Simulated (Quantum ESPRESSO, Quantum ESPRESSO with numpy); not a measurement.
# Strain and the band edges of Cd2SeS (invented, CuAu-ordered zincblende type), part 2 of 2

Wanted: volume and shear deformation potentials of Cd2SeS (invented, CuAu-ordered zincblende type), with elastic constants from the same runs. The cell was relaxed beforehand at this level; its volume lies 3.3 % over that of the starting entry.

Quantum ESPRESSO 7.5; DFT PBE, scalar-relativistic, plane waves, GBRV ultrasoft pseudopotentials.

So far. Step 2 (Ground state): At this level the gap is 0.68 eV on the k-mesh of the self-consistent run, which can miss the band edges. Step 3 (Curvature at the band edges): The refined gap is 0.684 eV, within a few meV of the value on the ground-state mesh.

## Step 9: Strained cell: along x, +1 %

bands.in

```
&CONTROL
  verbosity = 'high'
  calculation   = 'bands'
  prefix        = 'x'
  outdir        = './tmp'
  pseudo_dir    = './pseudo'
/
&SYSTEM
  nbnd = 26
  ibrav       = 0
  nat         = 4
  ntyp        = 3
  ecutwfc     = 40.0
  ecutrho     = 240.0
  occupations = 'fixed'
/
&ELECTRONS
  diago_full_acc = .true.
  diago_thr_init = 1.0d-9
  conv_thr         = 1.0d-10
  mixing_beta      = 0.7
  electron_maxstep = 100
/
ATOMIC_SPECIES
 S      32.0600  S.upf
 Se     78.9710  Se.upf
 Cd    112.4140  Cd.upf
CELL_PARAMETERS angstrom
     4.327280723    0.000000000    0.000000000
     0.000000000    4.284436359    0.000000000
     0.000000000    0.000000000    6.058352114
ATOMIC_POSITIONS crystal
 S      0.000000000   0.000000000  -0.000933578
 Se     0.500000000   0.500000000   0.498964284
 Cd     0.000000000   0.500000000   0.239070384
 Cd     0.500000000   0.000000000   0.762898910
K_POINTS crystal
 2
   0.000000000  0.000000000  0.000000000 1
   0.000000000  0.000000000  0.000000000 1
```

The run is started by

```bash
> OMP_NUM_THREADS=1 mpirun -n 4 pw.x -nk 4 -in bands.in > bands.out
```

Log:

```text
[banner, memory and clock lines left out]
Program PWSCF v.7.5

     Atomic positions and unit cell read from directory:
     ./tmp/x.save/

     Message from routine setup:
     using ibrav=0 with symmetry is DISCOURAGED, use correct ibrav instead

     Message from routine divide_et_impera:
     suboptimal parallelization: some nodes have no k-points

     G-vector sticks info

     bravais-lattice index     =            0
     lattice parameter (alat)  =       8.1774  a.u.
     unit-cell volume          =     757.9837 (a.u.)^3
     number of atoms/cell      =            4
[...]
k = 0.0000 0.0000 0.0000 (  3255 PWs)   bands (ev):

    -7.4129  -6.9426  -2.8889  -2.8859  -2.8826  -2.7077  -2.6336  -2.6287
    -2.5330  -2.5323  -2.4685  -2.1720   0.9964   2.9838   3.0594   4.7493
     4.7642   4.8043   5.4472   8.1754   8.6852  10.9080  10.9687  11.0151
    13.6665  14.8005

          k = 0.0000 0.0000 0.0000 (  3255 PWs)   bands (ev):

    -7.4129  -6.9426  -2.8889  -2.8859  -2.8826  -2.7077  -2.6336  -2.6287
    -2.5330  -2.5323  -2.4685  -2.1720   0.9964   2.9838   3.0594   4.7493
     4.7642   4.8043   5.4472   8.1754   8.6852  10.9080  10.9687  11.0151
    13.6665  14.8005

     XML data file, pseudopotentials, collected wavefunctions
```

It took 6 s on 4 MPI ranks of Arm Neoverse N1, shared host; peak memory 0.15 GiB; 16 s of CPU time.

From the highest filled level of the list; bands 1 to 18 are filled. Levels at the listed points:

```csv
k1,k2,k3,band 16 (eV),band 17 (eV),band 18 (eV),band 19 (eV),band 20 (eV),band 21 (eV)
0,0,0,-0.055,-0.0401,0,0.6429,3.371,3.881
0,0,0,-0.055,-0.0401,0,0.6429,3.371,3.881
```

## Step 10: Ground state of the strained cell: along x, -1 %

The opposite sign, so that central differences cancel the even orders.

The cell differs from the one that the last finished run ended in (a 4.327 → 4.242 Å).

relax.in

```
&CONTROL
  calculation   = 'relax'
  prefix        = 'x'
  outdir        = './tmp'
  pseudo_dir    = './pseudo'
  tprnfor       = .true.
  tstress       = .true.
  forc_conv_thr = 1.5d-04
  etot_conv_thr = 1.0d-06
  nstep         = 40
/
&SYSTEM
  ibrav       = 0
  nat         = 4
  ntyp        = 3
  ecutwfc     = 40.0
  ecutrho     = 240.0
  occupations = 'fixed'
  nbnd        = 20
/
&ELECTRONS
  conv_thr         = 1.0d-10
  mixing_beta      = 0.7
  electron_maxstep = 100
/
&IONS
/
ATOMIC_SPECIES
 S      32.0600  S.upf
 Se     78.9710  Se.upf
 Cd    112.4140  Cd.upf
CELL_PARAMETERS angstrom
     4.241591995    0.000000000    0.000000000
     0.000000000    4.284436359    0.000000000
     0.000000000    0.000000000    6.058352114
ATOMIC_POSITIONS crystal
 S      0.000000000   0.000000000   0.000000000
 Se     0.500000000   0.500000000   0.500000000
 Cd     0.000000000   0.500000000   0.238028910
 Cd     0.500000000   0.000000000   0.761971090
K_POINTS automatic
 4 4 4 0 0 0
```

The run is started by

```bash
> OMP_NUM_THREADS=1 mpirun -n 4 pw.x -nk 4 -in relax.in > relax.out
```

Log:

```text
[banner, memory and clock lines left out]
Program PWSCF v.7.5

     Message from routine setup:
     using ibrav=0 with symmetry is DISCOURAGED, use correct ibrav instead

     G-vector sticks info

     bravais-lattice index     =            0
     lattice parameter (alat)  =       8.0154  a.u.
     unit-cell volume          =     742.9741 (a.u.)^3
     number of atoms/cell      =            4
     number of atomic types    =            3
     number of electrons       =        36.00
[...]
bfgs converged in   6 scf cycles and   5 bfgs steps
     (criteria: energy <  1.0E-06 Ry, force <  1.5E-04 Ry/Bohr)

     End of BFGS Geometry Optimization

     Final energy             =    -297.3305597231 Ry

     File ./tmp/x.bfgs deleted, as requested
Begin final coordinates

ATOMIC_POSITIONS (crystal)
[...]
Cd               0.0000000000        0.5000000000        0.2369887613
Cd               0.5000000000        0.0000000000        0.7609119363
End final coordinates

     XML data file, charge density, pseudopotentials, collected wavefunctions
[key lines of the parts left out:]
!    total energy              =    -297.33055972 Ry
convergence has been achieved in   5 iterations
```

It took 1.8 min on 4 MPI ranks; peak memory 0.15 GiB; 7 min of CPU time.

Relaxation path:

```
step  energy less that of the first step (eV)  largest force (eV/Å)
   1                                   0.0000                0.0611
   2                                  -0.0002                0.0492
   3                                  -0.0005                0.0360
   4                                  -0.0007                0.0178
   5                                  -0.0007                0.0024
   6                                  -0.0007                0.0020
```

The relaxed structure:

```
CELL_PARAMETERS angstrom
4.24159 0.00000 0.00000
0.00000 4.28444 0.00000
0.00000 0.00000 6.05835
ATOMIC_POSITIONS crystal
S 0.00000 0.00000 0.00101
Se 0.50000 0.50000 0.50109
Cd 0.00000 0.50000 0.23699
Cd 0.50000 0.00000 0.76091
```

From the first step to the last the energy fell by 0.001 eV, and the largest move was 0.007 Å (Se2).

## Step 11: Strained cell: along x, -1 %

bands.in, as its differences from that of step 9:

```diff
@@ -28,3 +28,3 @@
 CELL_PARAMETERS angstrom
-     4.327280723    0.000000000    0.000000000
+     4.241591995    0.000000000    0.000000000
      0.000000000    4.284436359    0.000000000
@@ -32,6 +32,6 @@
 ATOMIC_POSITIONS crystal
- S      0.000000000   0.000000000  -0.000933578
- Se     0.500000000   0.500000000   0.498964284
- Cd     0.000000000   0.500000000   0.239070384
- Cd     0.500000000   0.000000000   0.762898910
+ S      0.000000000   0.000000000   0.001008624
+ Se     0.500000000   0.500000000   0.501090678
+ Cd     0.000000000   0.500000000   0.236988761
+ Cd     0.500000000   0.000000000   0.760911936
 K_POINTS crystal
```

The run is started by

```bash
> OMP_NUM_THREADS=1 mpirun -n 4 pw.x -nk 4 -in bands.in > bands.out
```

Log:

```text
[banner, memory and clock lines left out]
Program PWSCF v.7.5

     Atomic positions and unit cell read from directory:
     ./tmp/x.save/

     Message from routine setup:
     using ibrav=0 with symmetry is DISCOURAGED, use correct ibrav instead

     Message from routine divide_et_impera:
     suboptimal parallelization: some nodes have no k-points

     G-vector sticks info

     bravais-lattice index     =            0
     lattice parameter (alat)  =       8.0154  a.u.
     unit-cell volume          =     742.9741 (a.u.)^3
     number of atoms/cell      =            4
[...]
k = 0.0000 0.0000 0.0000 (  3183 PWs)   bands (ev):

    -7.2824  -6.7958  -2.7110  -2.7086  -2.7064  -2.5203  -2.4393  -2.4353
    -2.3346  -2.3316  -2.2662  -1.9661   1.1110   3.1786   3.2578   4.9663
     5.0116   5.0541   5.7253   8.4026   9.0043  11.1437  11.2100  11.2555
    13.9255  15.1654

          k = 0.0000 0.0000 0.0000 (  3183 PWs)   bands (ev):

    -7.2824  -6.7958  -2.7110  -2.7086  -2.7064  -2.5203  -2.4393  -2.4353
    -2.3346  -2.3316  -2.2662  -1.9661   1.1110   3.1786   3.2578   4.9663
     5.0116   5.0541   5.7253   8.4026   9.0043  11.1437  11.2100  11.2555
    13.9255  15.1654

     XML data file, pseudopotentials, collected wavefunctions
```

Elapsed: 5 s, on 4 MPI ranks; peak memory 0.15 GiB.

From the highest filled level of the list; bands 1 to 18 are filled. Levels at the listed points:

| k1 | k2 | k3 | band 16 (eV) | band 17 (eV) | band 18 (eV) | band 19 (eV) | band 20 (eV) | band 21 (eV) |
| --- | --- | --- | --- | --- | --- | --- | --- | --- |
| 0 | 0 | 0 | -0.0877 | -0.0425 | 0 | 0.6712 | 3.349 | 3.95 |
| 0 | 0 | 0 | -0.0877 | -0.0425 | 0 | 0.6712 | 3.349 | 3.95 |

## Step 12: Ground state of the strained cell: along z, +1 %

A stretch along z gives the potentials and stresses for that axis.

The cell differs from the one that the last finished run ended in (a 4.242 → 4.284 Å, c 6.058 → 6.119 Å).

relax.in, as its differences from that of step 10:

```diff
@@ -32,5 +32,5 @@
 CELL_PARAMETERS angstrom
-     4.241591995    0.000000000    0.000000000
+     4.284436359    0.000000000    0.000000000
      0.000000000    4.284436359    0.000000000
-     0.000000000    0.000000000    6.058352114
+     0.000000000    0.000000000    6.118935635
 ATOMIC_POSITIONS crystal
```

The run is started by

```bash
> OMP_NUM_THREADS=1 mpirun -n 4 pw.x -nk 4 -in relax.in > relax.out
```

Log:

```text
[banner, memory and clock lines left out]
Program PWSCF v.7.5

     Message from routine setup:
     using ibrav=0 with symmetry is DISCOURAGED, use correct ibrav instead

     G-vector sticks info

     bravais-lattice index     =            0
     lattice parameter (alat)  =       8.0964  a.u.
     unit-cell volume          =     757.9837 (a.u.)^3
     number of atoms/cell      =            4
     number of atomic types    =            3
     number of electrons       =        36.00
[...]
bfgs converged in   5 scf cycles and   4 bfgs steps
     (criteria: energy <  1.0E-06 Ry, force <  1.5E-04 Ry/Bohr)

     End of BFGS Geometry Optimization

     Final energy             =    -297.3309134373 Ry

     File ./tmp/x.bfgs deleted, as requested
Begin final coordinates

ATOMIC_POSITIONS (crystal)
[...]
Cd               0.0000000000        0.5000000000        0.2382406558
Cd               0.5000000000        0.0000000000        0.7617593442
End final coordinates

     XML data file, charge density, pseudopotentials, collected wavefunctions
[key lines of the parts left out:]
!    total energy              =    -297.33091344 Ry
convergence has been achieved in   7 iterations
```

Wall time 64 s (4 MPI ranks); peak memory 0.15 GiB.

## Step 13: Strained cell: along z, +1 %

bands.in, as its differences from that of step 11:

```diff
@@ -28,10 +28,10 @@
 CELL_PARAMETERS angstrom
-     4.241591995    0.000000000    0.000000000
+     4.284436359    0.000000000    0.000000000
      0.000000000    4.284436359    0.000000000
-     0.000000000    0.000000000    6.058352114
+     0.000000000    0.000000000    6.118935635
 ATOMIC_POSITIONS crystal
- S      0.000000000   0.000000000   0.001008624
- Se     0.500000000   0.500000000   0.501090678
- Cd     0.000000000   0.500000000   0.236988761
- Cd     0.500000000   0.000000000   0.760911936
+ S      0.000000000   0.000000000   0.000000000
+ Se     0.500000000   0.500000000   0.500000000
+ Cd     0.000000000   0.500000000   0.238240656
+ Cd     0.500000000   0.000000000   0.761759344
 K_POINTS crystal
```

The run is started by

```bash
> OMP_NUM_THREADS=1 mpirun -n 4 pw.x -nk 4 -in bands.in > bands.out
```

Log:

```text
[banner, memory and clock lines left out]
Program PWSCF v.7.5

     Atomic positions and unit cell read from directory:
     ./tmp/x.save/

     Message from routine setup:
     using ibrav=0 with symmetry is DISCOURAGED, use correct ibrav instead

     Message from routine divide_et_impera:
     suboptimal parallelization: some nodes have no k-points

     G-vector sticks info

     bravais-lattice index     =            0
     lattice parameter (alat)  =       8.0964  a.u.
     unit-cell volume          =     757.9837 (a.u.)^3
     number of atoms/cell      =            4
[...]
k = 0.0000 0.0000 0.0000 (  3259 PWs)   bands (ev):

    -7.4122  -6.9473  -2.8877  -2.8853  -2.8853  -2.7030  -2.6307  -2.6307
    -2.5347  -2.5306  -2.4702  -2.1877   0.9428   3.0582   3.0582   4.7209
     4.8011   4.8011   5.4480   8.2168   8.7530  10.9599  10.9599  10.9705
    13.5787  14.8259

          k = 0.0000 0.0000 0.0000 (  3259 PWs)   bands (ev):

    -7.4122  -6.9473  -2.8877  -2.8853  -2.8853  -2.7030  -2.6307  -2.6307
    -2.5347  -2.5306  -2.4702  -2.1877   0.9428   3.0582   3.0582   4.7209
     4.8011   4.8011   5.4480   8.2168   8.7530  10.9599  10.9599  10.9705
    13.5787  14.8259

     XML data file, pseudopotentials, collected wavefunctions
```

The job ended after 4.2 s (4 MPI ranks; peak memory 0.15 GiB; 17 s of CPU time).

From the highest filled level of the list; bands 1 to 18 are filled. Levels at the listed points:

| k1 | k2 | k3 | band 16 (eV) | band 17 (eV) | band 18 (eV) | band 19 (eV) | band 20 (eV) | band 21 (eV) |
| --- | --- | --- | --- | --- | --- | --- | --- | --- |
| 0 | 0 | 0 | -0.0803 | 0 | 0 | 0.6468 | 3.416 | 3.952 |
| 0 | 0 | 0 | -0.0803 | 0 | 0 | 0.6468 | 3.416 | 3.952 |

## Step 14: Ground state of the strained cell: along z, -1 %

The same strain reversed: the difference of the two runs gives the linear term.

The cell differs from the one that the last finished run ended in (c 6.119 → 5.998 Å).

relax.in, as its differences from that of step 12:

```diff
@@ -34,3 +34,3 @@
      0.000000000    4.284436359    0.000000000
-     0.000000000    0.000000000    6.118935635
+     0.000000000    0.000000000    5.997768593
 ATOMIC_POSITIONS crystal
```

The run is started by

```bash
> OMP_NUM_THREADS=1 mpirun -n 4 pw.x -nk 4 -in relax.in > relax.out
```

Log:

```text
[banner, memory and clock lines left out]
Program PWSCF v.7.5

     Message from routine setup:
     using ibrav=0 with symmetry is DISCOURAGED, use correct ibrav instead

     G-vector sticks info

     bravais-lattice index     =            0
     lattice parameter (alat)  =       8.0964  a.u.
     unit-cell volume          =     742.9741 (a.u.)^3
     number of atoms/cell      =            4
     number of atomic types    =            3
     number of electrons       =        36.00
[...]
bfgs converged in   4 scf cycles and   3 bfgs steps
     (criteria: energy <  1.0E-06 Ry, force <  1.5E-04 Ry/Bohr)

     End of BFGS Geometry Optimization

     Final energy             =    -297.3306805252 Ry

     File ./tmp/x.bfgs deleted, as requested
Begin final coordinates

ATOMIC_POSITIONS (crystal)
[...]
Cd               0.0000000000        0.5000000000        0.2379299010
Cd               0.5000000000        0.0000000000        0.7620700990
End final coordinates

     XML data file, charge density, pseudopotentials, collected wavefunctions
[key lines of the parts left out:]
!    total energy              =    -297.33068053 Ry
convergence has been achieved in   6 iterations
```

The job ended after 48 s (4 MPI ranks; peak memory 0.15 GiB; 3.2 min of CPU time).

## Step 15: Strained cell: along z, -1 %

bands.in, as its differences from that of step 13:

```diff
@@ -30,3 +30,3 @@
      0.000000000    4.284436359    0.000000000
-     0.000000000    0.000000000    6.118935635
+     0.000000000    0.000000000    5.997768593
 ATOMIC_POSITIONS crystal
@@ -34,4 +34,4 @@
  Se     0.500000000   0.500000000   0.500000000
- Cd     0.000000000   0.500000000   0.238240656
- Cd     0.500000000   0.000000000   0.761759344
+ Cd     0.000000000   0.500000000   0.237929901
+ Cd     0.500000000   0.000000000   0.762070099
 K_POINTS crystal
```

The run is started by

```bash
> OMP_NUM_THREADS=1 mpirun -n 4 pw.x -nk 4 -in bands.in > bands.out
```

Log:

```text
[banner, memory and clock lines left out]
Program PWSCF v.7.5

     Atomic positions and unit cell read from directory:
     ./tmp/x.save/

     Message from routine setup:
     using ibrav=0 with symmetry is DISCOURAGED, use correct ibrav instead

     Message from routine divide_et_impera:
     suboptimal parallelization: some nodes have no k-points

     G-vector sticks info

     bravais-lattice index     =            0
     lattice parameter (alat)  =       8.0964  a.u.
     unit-cell volume          =     742.9741 (a.u.)^3
     number of atoms/cell      =            4
[...]
k = 0.0000 0.0000 0.0000 (  3187 PWs)   bands (ev):

    -7.2834  -6.7908  -2.7109  -2.7109  -2.7035  -2.5249  -2.4379  -2.4379
    -2.3336  -2.3327  -2.2644  -1.9493   1.1667   3.1802   3.1802   4.9962
     5.0151   5.0151   5.7254   8.3813   8.9123  11.2004  11.2004  11.2074
    14.0168  15.1541

          k = 0.0000 0.0000 0.0000 (  3187 PWs)   bands (ev):

    -7.2834  -6.7908  -2.7109  -2.7109  -2.7035  -2.5249  -2.4379  -2.4379
    -2.3336  -2.3327  -2.2644  -1.9493   1.1667   3.1802   3.1802   4.9962
     5.0151   5.0151   5.7254   8.3813   8.9123  11.2004  11.2004  11.2074
    14.0168  15.1541

     XML data file, pseudopotentials, collected wavefunctions
```

Elapsed: 4.2 s, on 4 MPI ranks; peak memory 0.15 GiB.

From the highest filled level of the list; bands 1 to 18 are filled. Levels at the listed points:

```
k1  k2  k3  band 16 (eV)  band 17 (eV)  band 18 (eV)  band 19 (eV)  band 20 (eV)  band 21 (eV)
 0   0   0       -0.0189             0             0        0.7103         3.366         3.897
 0   0   0       -0.0189             0             0        0.7103         3.366         3.897
```

## Step 16: Deformation potentials

Levels of different cells share no zero. Differences between bands need none; single edges are taken against the potential at the nuclei.

This step: DFT PBE, scalar-relativistic, plane waves, GBRV ultrasoft pseudopotentials (Quantum ESPRESSO with numpy post-processing).

Numbers from this step:

| Quantity | Value |
| --- | --- |
| modulus for uniform scaling (Voigt) | 50.2 GPa |
| conduction volume potential | -3.574 eV, from the electrostatic potential at the nuclei |
| valence volume potential | -1.527 eV, from the electrostatic potential at the nuclei |
| longitudinal constants | 77.2, 77.2, 61.8 GPa, along x, y and z of the run's Cartesian frame, ions relaxed |
| bulk modulus | 50.2 GPa |
| volume deformation potential of the gap | -2.047 eV, dE_gap/dlnV |
| pressure coefficient of the gap | 40.8 meV/GPa |

Central differences at +-0.01; hydro per unit volume strain; mean over a degenerate set; potential at the nuclei: smooth potential under a Gaussian of 0.2 Å, mean over atoms; neither reference gives absolute potentials; axial rows are left out, since a level close to the edge can cross it under strain. Deformation, by row:

| strain | band | point | kx (Å⁻¹) | ky (Å⁻¹) | kz (Å⁻¹) | dE/d(strain), from the electrostatic potential at the nuclei (eV) | the same from the deepest semicore band (eV) | lowest branch less the mean (eV) | highest branch less the mean (eV) |
| --- | --- | --- | --- | --- | --- | --- | --- | --- | --- |
| hydro | conduction | Γ | 0 | 0 | 0 | -3.574 | - | - | - |
| hydro | valence | Γ | 0 | 0 | 0 | -1.527 | - | 0 | 0 |

One per cent more volume, by uniform scaling, moves the gap of 0.68 eV by -20 meV.

## Step 17: Results

```yaml
modulus_for_uniform_scaling_voigt: 50.2 GPa
conduction_volume_potential: -3.574 eV, from the electrostatic potential at the nuclei
valence_volume_potential: -1.527 eV, from the electrostatic potential at the nuclei
longitudinal_constants: 77.2, 77.2, 61.8 GPa, along x, y and z of the run's Cartesian frame, ions relaxed
bulk_modulus: 50.2 GPa
volume_deformation_potential_of_the_gap: -2.047 eV, dE_gap/dlnV
pressure_coefficient_of_the_gap: 40.8 meV/GPa
```

What this shows: The gap changes by -2.05 eV per unit of uniform volume strain, and by 41 meV per GPa of hydrostatic pressure. Uniform shrinking of the cell opens the gap. Differences between bands need no reference. Shifts of a single edge depend on the reference, and the one used here is not absolute. Spin–orbit coupling is left out, which can shift and split bands of the heavier elements. The structure was built on a prototype and is not known to exist; its stability against other structures was not tested.

[Launcher and loader lines and one remark on files are left out of these logs.]

[Logs are printed without paths, hosts, clocks, repeated set-up lines and the standing remarks that a program may print on its own settings, such as how far it seeks lower states.]

[Hosts, paths, dates, database ids (printed as entryN), source tags and the programs' standing remarks are cut or masked in the printed files.]
